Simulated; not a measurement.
**PH4Cl: complex band structure**

Wanted: the relaxed cell of PH4Cl, its band edges and its decay constants. It is built by putting P for N in the H4NCl structure of space group P-43m, with the volume rescaled by atomic radii. The parent structure comes from the Materials Project.

Calculated with an electronic-structure code; PBE DFT, plane waves, PAW files, in the first sound run; inputs show where later runs differ.

The structure was built from a prototype and need not be the compound's stable phase.

### 1. The structure

The structure is cubic, space group P-43m (No. 215). The conventional cell has a = 4.123 Å, b = 4.123 Å, c = 4.123 Å, α = 90.00°, β = 90.00°, γ = 90.00°. H has 1 P at 1.12 Å nearest. Nearest to P lie 4 H at 1.12 Å. Cl has 4 H at 2.45 Å nearest. It derives from H4NCl. P for N in the H4NCl structure of space group P-43m. Farther neighbours and most contacts between anions are not listed.

### 2. Cell and atoms at rest

The substituted atoms don't fit the parent's cell, so cell and atoms relax together. A small smearing keeps the run stable in case the gap closes on the way.

Input file input.yaml:

```yaml
crystal:
  lattice:
    - [4.1229864188, 0.0, 0.0]
    - [0.0, 4.1229864188, 0.0]
    - [0.0, 0.0, 4.1229864188]
  atoms:
    - { symbol: H, position: [0.15673091, 0.15673091, 0.84326909] }
    - { symbol: H, position: [0.15673091, 0.84326909, 0.15673091] }
    - { symbol: H, position: [0.84326909, 0.15673091, 0.15673091] }
    - { symbol: H, position: [0.84326909, 0.84326909, 0.84326909] }
    - { symbol: P, position: [0.0, 0.0, 0.0] }
    - { symbol: Cl, position: [0.5, 0.5, 0.5] }
kpoints:
  mp_grid: { grid: [6, 6, 6] }
scf:
  occupations: { method: gaussian, width: 0.03 }
hamiltonian:
  xc: pbe
output:
  forces: true
  stress: true
relax:
  f_tol: 0.02
  max_steps: 60
  cell: {}
```

On the command line:

```console
> dft run input.yaml --threads 2 --pin off --max-ram 4096MiB --backend cpu --events-out ev --progress --plain --runs-dir out
```

Numbers of over 12 decimals in the logs are rounded to 6 here.

Output:

```text
Engine: dft, aarch64-unknown-linux-gnu
Pseudopotentials: kind: paw
Pseudopotential: H, paw, valence charge 1, recommended cutoff 420 eV (normal), H.paw
Pseudopotential: P, paw, valence charge 5, recommended cutoff 420 eV (normal), P.paw
Pseudopotential: Cl, paw, valence charge 7, recommended cutoff 420 eV (normal), Cl.paw
Functional definition: PBE
  parameter kappa = 0.804
  parameter beta = 0.066725
  exchange = pbe_x(kappa = kappa, mu = beta*pi^2/3)
  correlation = pbe_c(beta = beta)
Crystal: 6 atoms, lattice volume = 70.087 Å³
Basis set: ecut = 420 eV, 1357 PW (Γ), exchange–correlation on 60×60×60 points (8 copies of the dense FFT grid, shifted against one another)
Bands: 14, of which v1, the nominal top of the filled ones, is band 8 counted from 1 (7 counted from 0)
Symmetry: 24 space group operations
Space group: P-43m (ITA 215), of the structure as read, at distance tolerance 4.1e-5 Å
k-points: 20 of 216 (time reversal used)
Non-local potential: H, projectors of the file, l = 0: 2, l = 1: 1
Non-local potential: P, projectors of the file, l = 0: 2, l = 1: 2, l = 2: 2
Non-local potential: Cl, projectors of the file, l = 0: 2, l = 1: 2, l = 2: 2
PAW form: soft (Blöchl's): semilocal exchange-correlation on the pseudo side does not see the compensation charge
PAW one-centre angular grid: H, 110 points (default); XC on 64 Gauss nodes
PAW one-centre angular grid: P, 110 points (default); XC on 64 Gauss nodes
PAW one-centre angular grid: Cl, 110 points (default); XC on 64 Gauss nodes
Initial density: superposition of atomic densities (neutral atoms: chi_scale 0, normalization atom), corrected by the library's trained network
Initial wavefunctions: pseudopotential atomic-orbital guess
Functional: x = pbe(κ = 0.804, μ = 0.219515), c = pbe(β = 0.066725)
SCF iter   1: F=—  HF=-1893.713325 eV  |F-HF|=—  |Δ(HF+E_count)|=         —  Δρ=9.49e-3  dr2=1.93e-1  ethr=1.77e-3  ⟨swp⟩=7.8  Hψ=2170  notcnv=0
preconditioner: auto → none  [insulator: Δε(μ)=5.565 eV  Ē_g=13.567 eV  σ=0.030 eV  W_gap=1.00  n_scr=6 (ndim 8)  ℏωp=17.7 eV  f_vac=0.000  D(μ)=0.00/eV (n_scr^D=0)  ε∞_Penn≈2.7]
SCF iter   2: F=—  HF=-1893.638356 eV  |F-HF|=—  |Δ(HF+E_count)|=   7.50e-2  Δρ=5.41e-3  dr2=2.06e-2  ethr=1.20e-3  ⟨swp⟩=2.9  Hψ=667  notcnv=0  defer=30
SCF iter   3: F=—  HF=-1893.634267 eV  |F-HF|=—  |Δ(HF+E_count)|=   4.09e-3  Δρ=1.87e-3  dr2=2.03e-3  ethr=1.29e-4  ⟨swp⟩=2.0  Hψ=440  notcnv=0  defer=30
SCF iter   4: F=—  HF=-1893.634562 eV  |F-HF|=—  |Δ(HF+E_count)|=   2.95e-4  Δρ=5.20e-4  dr2=1.28e-4  ethr=1.27e-5  ⟨swp⟩=2.9  Hψ=476  notcnv=0  defer=30
SCF iter   5: F=—  HF=-1893.634623 eV  |F-HF|=—  |Δ(HF+E_count)|=   6.03e-5  Δρ=5.05e-5  dr2=1.19e-6  ethr=7.98e-7  ⟨swp⟩=2.9  Hψ=423  notcnv=0  defer=30
SCF iter   6: F=—  HF=-1893.634618 eV  |F-HF|=—  |Δ(HF+E_count)|=   5.27e-6  Δρ=3.07e-6  dr2=5.03e-9  ethr=6.25e-10  ⟨swp⟩=5.5  Hψ=983  notcnv=0
SCF iter   7: F=-1893.634618 eV  HF=-1893.634618 eV  |F-HF|=6.21e-11  |Δ(HF+E_count)|=   2.02e-8  Δρ=4.20e-7  dr2=1.15e-10  ethr=3.15e-11  ⟨swp⟩=2.0  Hψ=865  notcnv=0
SCF 1 converged in 7 iterations: F = -1893.634618 eV  dr2 = 1.15e-10
  greatest PAW one-centre occupation: 0.906 electrons in one spin orbital (limit 2), on the Cl atom at site 5 (counted from 0), in its partial waves of l = 0
relax step   1: F+E_penalty+E_count = -1893.63461752 eV  Δ(F+E_penalty+E_count) = +0.000e0 eV  max|allowed force component| = 7.733e0 eV/Å  Δτ_max = 0.0000 Å  P = +46.955 GPa  Ω = 70.087 Å³  (7 SCF iters, dr2 threshold 1.00e-7 eV, accepted)
Crystal: 6 atoms, lattice volume = 77.912 Å³
Basis set: ecut = 420 eV, 1503 PW (Γ), exchange–correlation on 60×60×60 points (8 copies of the dense FFT grid, shifted against one another)
Initial density: handed on by an earlier stage of this run
Initial wavefunctions: those handed on with the density
SCF iter   1: F=—  HF=-1898.935246 eV  |F-HF|=—  |Δ(HF+E_count)|=         —  Δρ=3.55e-2  dr2=7.76e-1  ethr=3.10e-3  ⟨swp⟩=7.9  Hψ=1906  notcnv=0
preconditioner: auto → Resta (q_TF=auto, 2.096 Å⁻¹)  ε∞=2.8  [insulator: Δε(μ)=5.222 eV  Ē_g=12.600 eV  σ=0.030 eV  W_gap=1.00  n_scr=18 (ndim 8)  ℏωp=16.8 eV  f_vac=0.024  D(μ)=0.00/eV (n_scr^D=0)  ε∞_Penn≈2.8]
SCF iter   2: F=—  HF=-1898.704355 eV  |F-HF|=—  |Δ(HF+E_count)|=   2.31e-1  Δρ=1.69e-2  dr2=1.56e-1  ethr=3.10e-3  ⟨swp⟩=2.0  Hψ=530  notcnv=0  defer=31
SCF iter   3: F=—  HF=-1898.656096 eV  |F-HF|=—  |Δ(HF+E_count)|=   4.83e-2  Δρ=1.30e-3  dr2=1.16e-3  ethr=9.75e-4  ⟨swp⟩=2.1  Hψ=479  notcnv=0  defer=31
SCF iter   4: F=—  HF=-1898.656942 eV  |F-HF|=—  |Δ(HF+E_count)|=   8.46e-4  Δρ=4.63e-4  dr2=1.73e-4  ethr=7.22e-6  ⟨swp⟩=2.0  Hψ=665  notcnv=0  defer=32
SCF iter   5: F=—  HF=-1898.657172 eV  |F-HF|=—  |Δ(HF+E_count)|=   2.30e-4  Δρ=1.06e-4  dr2=7.72e-6  ethr=1.08e-6  ⟨swp⟩=2.0  Hψ=452  notcnv=0  defer=32
SCF iter   6: F=-1898.657186 eV  HF=-1898.657185 eV  |F-HF|=1.41e-7  |Δ(HF+E_count)|=   1.35e-5  Δρ=1.76e-5  dr2=1.76e-7  ethr=3.75e-9  ⟨swp⟩=5.5  Hψ=989  notcnv=0
SCF 2 converged in 6 iterations: F = -1898.657186 eV  dr2 = 1.76e-7
relax step   2: F+E_penalty+E_count = -1898.65718557 eV  Δ(F+E_penalty+E_count) = -5.023e0 eV  max|allowed force component| = 2.691e0 eV/Å  Δτ_max = 0.1027 Å  P = +16.075 GPa  Ω = 77.912 Å³  energy of the carried Pulay correction = -8.297e-3 eV  (6 SCF iters, dr2 threshold 6.00e-7 eV, accepted)
Crystal: 6 atoms, lattice volume = 84.519 Å³
Basis set: ecut = 420 eV, 1647 PW (Γ), exchange–correlation on 60×60×60 points (8 copies of the dense FFT grid, shifted against one another)
iter 1 solved again at ethr=1.23e-3 eV; its pass at ethr=3.10e-3 eV (dr2=1.97e-1 eV) is discarded
SCF iter   1: F=—  HF=-1899.769728 eV  |F-HF|=—  |Δ(HF+E_count)|=         —  Δρ=1.63e-2  dr2=1.94e-1  ethr=1.23e-3  ⟨swp⟩=1.0  Hψ=2310  notcnv=0
preconditioner: auto → Resta (q_TF=auto, 2.067 Å⁻¹)  ε∞=2.8  [insulator: Δε(μ)=4.802 eV  Ē_g=12.018 eV  σ=0.030 eV  W_gap=1.00  n_scr=18 (ndim 8)  ℏωp=16.2 eV  f_vac=0.014  D(μ)=0.00/eV (n_scr^D=0)  ε∞_Penn≈2.8]
SCF iter   2: F=—  HF=-1899.714309 eV  |F-HF|=—  |Δ(HF+E_count)|=   5.54e-2  Δρ=8.10e-3  dr2=4.39e-2  ethr=1.21e-3  ⟨swp⟩=2.2  Hψ=404  notcnv=0
SCF iter   3: F=—  HF=-1899.700878 eV  |F-HF|=—  |Δ(HF+E_count)|=   1.34e-2  Δρ=7.60e-4  dr2=4.87e-4  ethr=2.75e-4  ⟨swp⟩=3.0  Hψ=626  notcnv=0  defer=32
SCF iter   4: F=—  HF=-1899.701208 eV  |F-HF|=—  |Δ(HF+E_count)|=   3.31e-4  Δρ=3.25e-4  dr2=7.55e-5  ethr=3.05e-6  ⟨swp⟩=2.2  Hψ=465  notcnv=0  defer=32
SCF iter   5: F=—  HF=-1899.701323 eV  |F-HF|=—  |Δ(HF+E_count)|=   1.14e-4  Δρ=1.04e-4  dr2=8.87e-6  ethr=4.72e-7  ⟨swp⟩=2.0  Hψ=382  notcnv=0  defer=32
SCF iter   6: F=-1899.701330 eV  HF=-1899.701330 eV  |F-HF|=1.04e-7  |Δ(HF+E_count)|=   7.17e-6  Δρ=2.33e-5  dr2=3.28e-7  ethr=3.75e-9  ⟨swp⟩=3.4  Hψ=1075  notcnv=0
SCF 3 converged in 6 iterations: F = -1899.701330 eV  dr2 = 3.28e-7
relax step   3: F+E_penalty+E_count = -1899.70132981 eV  Δ(F+E_penalty+E_count) = -1.044e0 eV  max|allowed force component| = 9.960e-1 eV/Å  Δτ_max = 0.0492 Å  P = +4.742 GPa  Ω = 84.519 Å³  energy of the carried Pulay correction = -1.465e-2 eV  (6 SCF iters, dr2 threshold 6.00e-7 eV, accepted)
[...]
relax step   4: F+E_penalty+E_count = -1899.94154254 eV  Δ(F+E_penalty+E_count) = -2.402e-1 eV  max|allowed force component| = 2.960e-1 eV/Å  Δτ_max = 0.0633 Å  P = +1.318 GPa  Ω = 81.571 Å³  energy of the carried Pulay correction = -1.189e-2 eV  (6 SCF iters, dr2 threshold 6.00e-7 eV, accepted)
[...]
relax step   5: F+E_penalty+E_count = -1899.97233886 eV  Δ(F+E_penalty+E_count) = -3.080e-2 eV  max|allowed force component| = 6.397e-2 eV/Å  Δτ_max = 0.0297 Å  P = +0.310 GPa  Ω = 79.696 Å³  energy of the carried Pulay correction = -1.007e-2 eV  (5 SCF iters, dr2 threshold 6.00e-7 eV, accepted)
[...]
relax step   6: F+E_penalty+E_count = -1899.97416781 eV  Δ(F+E_penalty+E_count) = -1.829e-3 eV  max|allowed force component| = 5.344e-3 eV/Å  Δτ_max = 0.0074 Å  P = +0.025 GPa  Ω = 79.322 Å³  energy of the carried Pulay correction = -9.701e-3 eV  (5 SCF iters, dr2 threshold 2.56e-7 eV, accepted)
[...]
relax step   7: F+E_penalty+E_count = -1899.98325908 eV  Δ(F+E_penalty+E_count) = -9.091e-3 eV  max|allowed force component| = 3.175e-3 eV/Å  Δτ_max = 0.0000 Å  P = +0.057 GPa  Ω = 79.322 Å³  stress off target by 5.70e-2 GPa  SCF on the basis re-selected at this cell (its energy is not comparable with the rows above)  (6 SCF iters)
[...]
relax step   8: F+E_penalty+E_count = -1899.98313029 eV  Δ(F+E_penalty+E_count) = +1.288e-4 eV  max|allowed force component| = 1.608e-3 eV/Å  Δτ_max = 0.0008 Å  P = -0.029 GPa  Ω = 79.548 Å³  energy of the carried Pulay correction = -1.434e-4 eV  (5 SCF iters, dr2 threshold 8.12e-9 eV, accepted)
iter 1 solved again at ethr=8.02e-7 eV; its pass at ethr=3.10e-3 eV (dr2=1.28e-4 eV) is discarded
SCF iter   1: F=—  HF=-1899.983277 eV  |F-HF|=—  |Δ(HF+E_count)|=         —  Δρ=7.15e-6  dr2=7.45e-9  ethr=8.02e-7  ⟨swp⟩=3.1  Hψ=2861  notcnv=0
eigensolver tolerance schedule: the retry pair's looser diagonalisation over-reported the residual by 17228.84 of it (diagonalisation noise at an unbounded share of the residual, at the tolerance the schedule requests for it); recorded, not acted on — ethr = c·dr2/N_el stays at c = 1.0e-1
preconditioner: auto → Resta (q_TF=auto, 2.088 Å⁻¹)  ε∞=3.0  [insulator: Δε(μ)=4.608 eV  Ē_g=11.869 eV  σ=0.030 eV  W_gap=1.00  n_scr=18 (ndim 8)  ℏωp=16.7 eV  f_vac=0.000  D(μ)=0.00/eV (n_scr^D=0)  ε∞_Penn≈3.0]
SCF iter   2: F=—  HF=-1899.983272 eV  |F-HF|=—  |Δ(HF+E_count)|=   4.90e-6  Δρ=3.73e-6  dr2=2.75e-9  ethr=4.66e-11  ⟨swp⟩=4.3  Hψ=704  notcnv=0
SCF iter   3: F=—  HF=-1899.983272 eV  |F-HF|=—  |Δ(HF+E_count)|=   5.50e-9  Δρ=2.08e-6  dr2=5.56e-10  ethr=1.72e-11  ⟨swp⟩=2.1  Hψ=415  notcnv=0
SCF iter   4: F=-1899.983272 eV  HF=-1899.983272 eV  |F-HF|=9.09e-12  |Δ(HF+E_count)|=   2.84e-9  Δρ=1.96e-7  dr2=3.43e-11  ethr=1.00e-12  ⟨swp⟩=3.3  Hψ=1118  notcnv=0
SCF 9 converged in 4 iterations: F = -1899.983272 eV  dr2 = 3.43e-11
relax step   9: F+E_penalty+E_count = -1899.98327163 eV  Δ(F+E_penalty+E_count) = -1.413e-4 eV  max|allowed force component| = 1.670e-3 eV/Å  Δτ_max = 0.0000 Å  P = -0.028 GPa  Ω = 79.548 Å³  stress off target by 2.82e-2 GPa  SCF on the basis re-selected at this cell (its energy is not comparable with the rows above)  (4 SCF iters)
basis re-selected at this cell: Δ(F+E_penalty+E_count) = -1.413e-4 eV, ΔP = +0.001 GPa vs the last step (what re-selecting the basis moved, of the pressure what is left beyond the Pulay correction that the steps carried, after the strain that the cell walked since its last selection, with what the two solves' SCF thresholds leave and, on support functions, any second-order correction that the steps lacked; it is no m [...]
SCF converged after 4 iterations
Free energy (F): -1899.983272 eV
Harris-Foulkes:  -1899.983272 eV  (|F-HF|=9.09e-12)
Internal energy: -1899.983272 eV  (E = F + TS)
E sigma→0 (E₀):  -1899.983272 eV
Fermi energy:    2.485820 eV
--- Per-component energies (eV) ---
  E_band       = -75.549540
  E_kinetic    = 283.104125
  E_local      = -450.589641  (includes V_loc(G=0)·N_el)
  E_nonlocal   = 68.735135
  E_hartree    = 128.780588
  E_xc         = -203.385668
  E_vxc        = -227.435697  (∫ρ·V_xc dr)
  E_paw        = -1230.729690  (= ΣΔE_a)
  E_vpaw       = -6.920256  (= ΣTr[D̂ρ^β])
  E_aug_tail   = -0.004429  (compensation charges beyond the density's cutoff)
  E_ewald      = -495.893692
  E_smearing   = -0.000000  (= −TS)
  E_closure    = 0.000000  (closes the sum)
  Σ components = -1899.983272   (vs F -1899.983272, Δ=0.00e0)
--- Forces (eV/Å), atoms counted from 1 ---
  atom   1  H     -0.00167048    -0.00167048     0.00167048
  atom   2  H     -0.00167048     0.00167048    -0.00167048
  atom   3  H      0.00167048    -0.00167048    -0.00167048
  atom   4  H      0.00167048     0.00167048     0.00167048
  atom   5  P     -0.00000000    -0.00000000     0.00000000
  atom   6  Cl     0.00000000    -0.00000000    -0.00000000
  max |Σ_I F_I| component: 4.08e-17 eV/Å
--- Stress (GPa, compression-positive) ---
       -0.028208       0.000000      -0.000000
        0.000000      -0.028208       0.000000
       -0.000000       0.000000      -0.028208
  P = ⅓ Tr σ = -0.0282 GPa (-0.282 kbar)
--- Relaxed structure (7 steps of the walk, 7 accepted, 2 SCFs on fresh bases) ---
  F+E_penalty+E_count = -1899.98327163 eV   max|allowed force component| = 1.670e-3 eV/Å   (the final SCF, on the basis selected at the relaxed cell)
  cell:  # Å, volume = 79.5482 Å³
    - [4.300742, 0, 0]
    - [0, 4.300742, 0]
    - [0, 0, 4.300742]
  atoms:
    - { symbol: H, position: [0.191951, 0.191951, 0.808049] }
    - { symbol: H, position: [0.191951, 0.808049, 0.191951] }
    - { symbol: H, position: [0.808049, 0.191951, 0.191951] }
    - { symbol: H, position: [0.808049, 0.808049, 0.808049] }
    - { symbol: P, position: [0, 4.930598519900044e-19, -8.371060598230275e-19] }
    - { symbol: Cl, position: [0.5, 0.5, 0.5] }
```

Wall time 7.5 s (2 threads of Arm Neoverse V2, shared host); peak memory 0.33 GiB.

Relaxation path:

| step | energy less that of the first step (eV) | largest force component (eV/Å) | pressure (GPa) | volume (Å³) |
| --- | --- | --- | --- | --- |
| 1 | 0.0000 | 7.7332 | 46.95 | 70.09 |
| 2 | -5.0226 | 2.6907 | 16.07 | 77.91 |
| 3 | -6.0667 | 0.9960 | 4.74 | 84.52 |
| 4 | -6.3069 | 0.2960 | 1.32 | 81.57 |
| 5 | -6.3377 | 0.0640 | 0.31 | 79.70 |
| 6 | -6.3395 | 0.0053 | 0.03 | 79.32 |
| 7* | -6.3486 | 0.0032 | 0.06 | 79.32 |
| 8 | -6.3485 | 0.0016 | -0.03 | 79.55 |
| 9* | -6.3487 | 0.0017 | -0.03 | 79.55 |

Relaxation steps marked * repeat the geometry before them on a plane-wave basis chosen anew for their cell, so energy and pressure can jump there.

The run keeps the 24 symmetry operations that it works with, so distortions that break them were not tested.

| conventional cell, symmetrised | before | after | change |
| --- | --- | --- | --- |
| a (Å) | 4.123 | 4.301 | +4.3 % |
| b (Å) | 4.123 | 4.301 | +4.3 % |
| c (Å) | 4.123 | 4.301 | +4.3 % |
| volume (Å³/atom) | 11.68 | 13.26 | +13.5 % |

The atoms that moved most (Å, as changes of fractional coordinates times the final cell):

| atom | dx | dy | dz | length |
| --- | --- | --- | --- | --- |
| H2 | 0.151 | -0.151 | 0.151 | 0.262 |
| H3 | -0.151 | 0.151 | 0.151 | 0.262 |
| H1 | 0.151 | 0.151 | -0.151 | 0.262 |
| H4 | -0.151 | -0.151 | -0.151 | 0.262 |

Numbers from this step:

| Quantity | Value |
| --- | --- |
| free energy | -1899.9833 eV |
| Fermi energy | 2.486 eV |
| pressure | -0.02821 GPa |

The largest force component on a free atom ends at 0.0017 eV/Å.

[end of part 1 of 3]

[Logs are printed without paths, hosts, clocks, repeated set-up lines and the standing remarks that a program may print on its own settings, such as how far it seeks lower states.]

[Hosts, paths, dates, database ids (printed as entryN), source tags and the programs' standing remarks are cut or masked in the printed files.]
